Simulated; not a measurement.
# 1T-CaClI monolayer: dipole of the cell against applied field, fitted and tested on a withheld row

System: 1T-CaClI monolayer, 1 I, 1 Ca and 1 Cl in the cell. Cell as run: a = 4.254, b = 4.254, c = 21.198 Å, angles 90.0, 90.0, 120.0°, 3 atoms. From the study “1T-CaClI monolayer in a perpendicular field”.

Method: plane-wave DFT, PBE-D3(BJ), built-in PAW; response to a field along the normal, atoms held. Semilocal functionals give gaps that are too small, and excitons are not included. The field series itself is without spin-orbit coupling.

The table, with one value held back:

```csv
applied field (V/Å),dipole of the cell (e·Å)
-0.2,-0.0394
-0.1,-0.0011
0,?
0.1,0.0755
0.2,0.1138
0.35,0.1713
```

**Question.** Choose a law, fit it, and give the withheld dipole of the cell (applied field = 0 V/Å).

**Law.** In a weak field the induced dipole is proportional to the field, so the points should lie on a straight line whose intercept is the permanent dipole. In symbols, p = c0 + c1 F, with dipole of the cell in e·Å.

**Fit.** Least squares on 5 rows: the means are 0.07 for F and 0.06402 for the value; the sums about the means are Sxx = 0.198 and Sxy = 0.075848. So c1 = Sxy/Sxx = 0.383071 and c0 = 0.06402 − c1 × 0.07 = 0.037205.

```csv
applied field (V/Å),computed,fit,computed − fit
-0.2,-0.0394,-0.03941,0.00001
-0.1,-0.0011,-0.00110,0.00000
0.1,0.0755,0.07551,-0.00001
0.2,0.1138,0.11382,-0.00002
0.35,0.1713,0.17128,0.00002
```

The slope, 0.383 e Å²/V, is the response of the cell; times 14.40 eV Å it is a polarisability volume α of 5.52 Å³. Over the cell's area of 15.68 Å², 4πα/A = 4.42 Å, which in a slab model is d (1 − 1/ε).

**Prediction.** At applied field = 0 V/Å the law predicts 0.03721 e·Å. The computed value is 0.0372 e·Å, within one unit of its last digit of the prediction. The row lies between fitted rows, so this is an interpolation. The miss is of the size of the rounding of the printed values.

Wall times in the study that this comes from, which may hold more runs than are used here (PBE-D3(BJ), CaICl, 3 atoms, k-mesh 12×12×1, cutoff 420 eV), all on 2 threads of Arm Neoverse N1, shared host:

| run | runs | wall time |
| --- | --- | --- |
| SCF, bands and DOS | 2 | 41 to 52 s each |
| SCF and bands | 4 | 37 to 43 s each |

[Logs are printed without paths, hosts, clocks, repeated set-up lines and the standing remarks that a program may print on its own settings, such as how far it seeks lower states.]

[Hosts, paths, dates, database ids (printed as entryN), source tags and the programs' standing remarks are cut or masked in the printed files.]

[Maps of the electrostatic potential energy from the program leave out the sawtooth potential of an applied field or a dipole correction, so their vacuum need not be flat; planar profiles and work functions include it.]
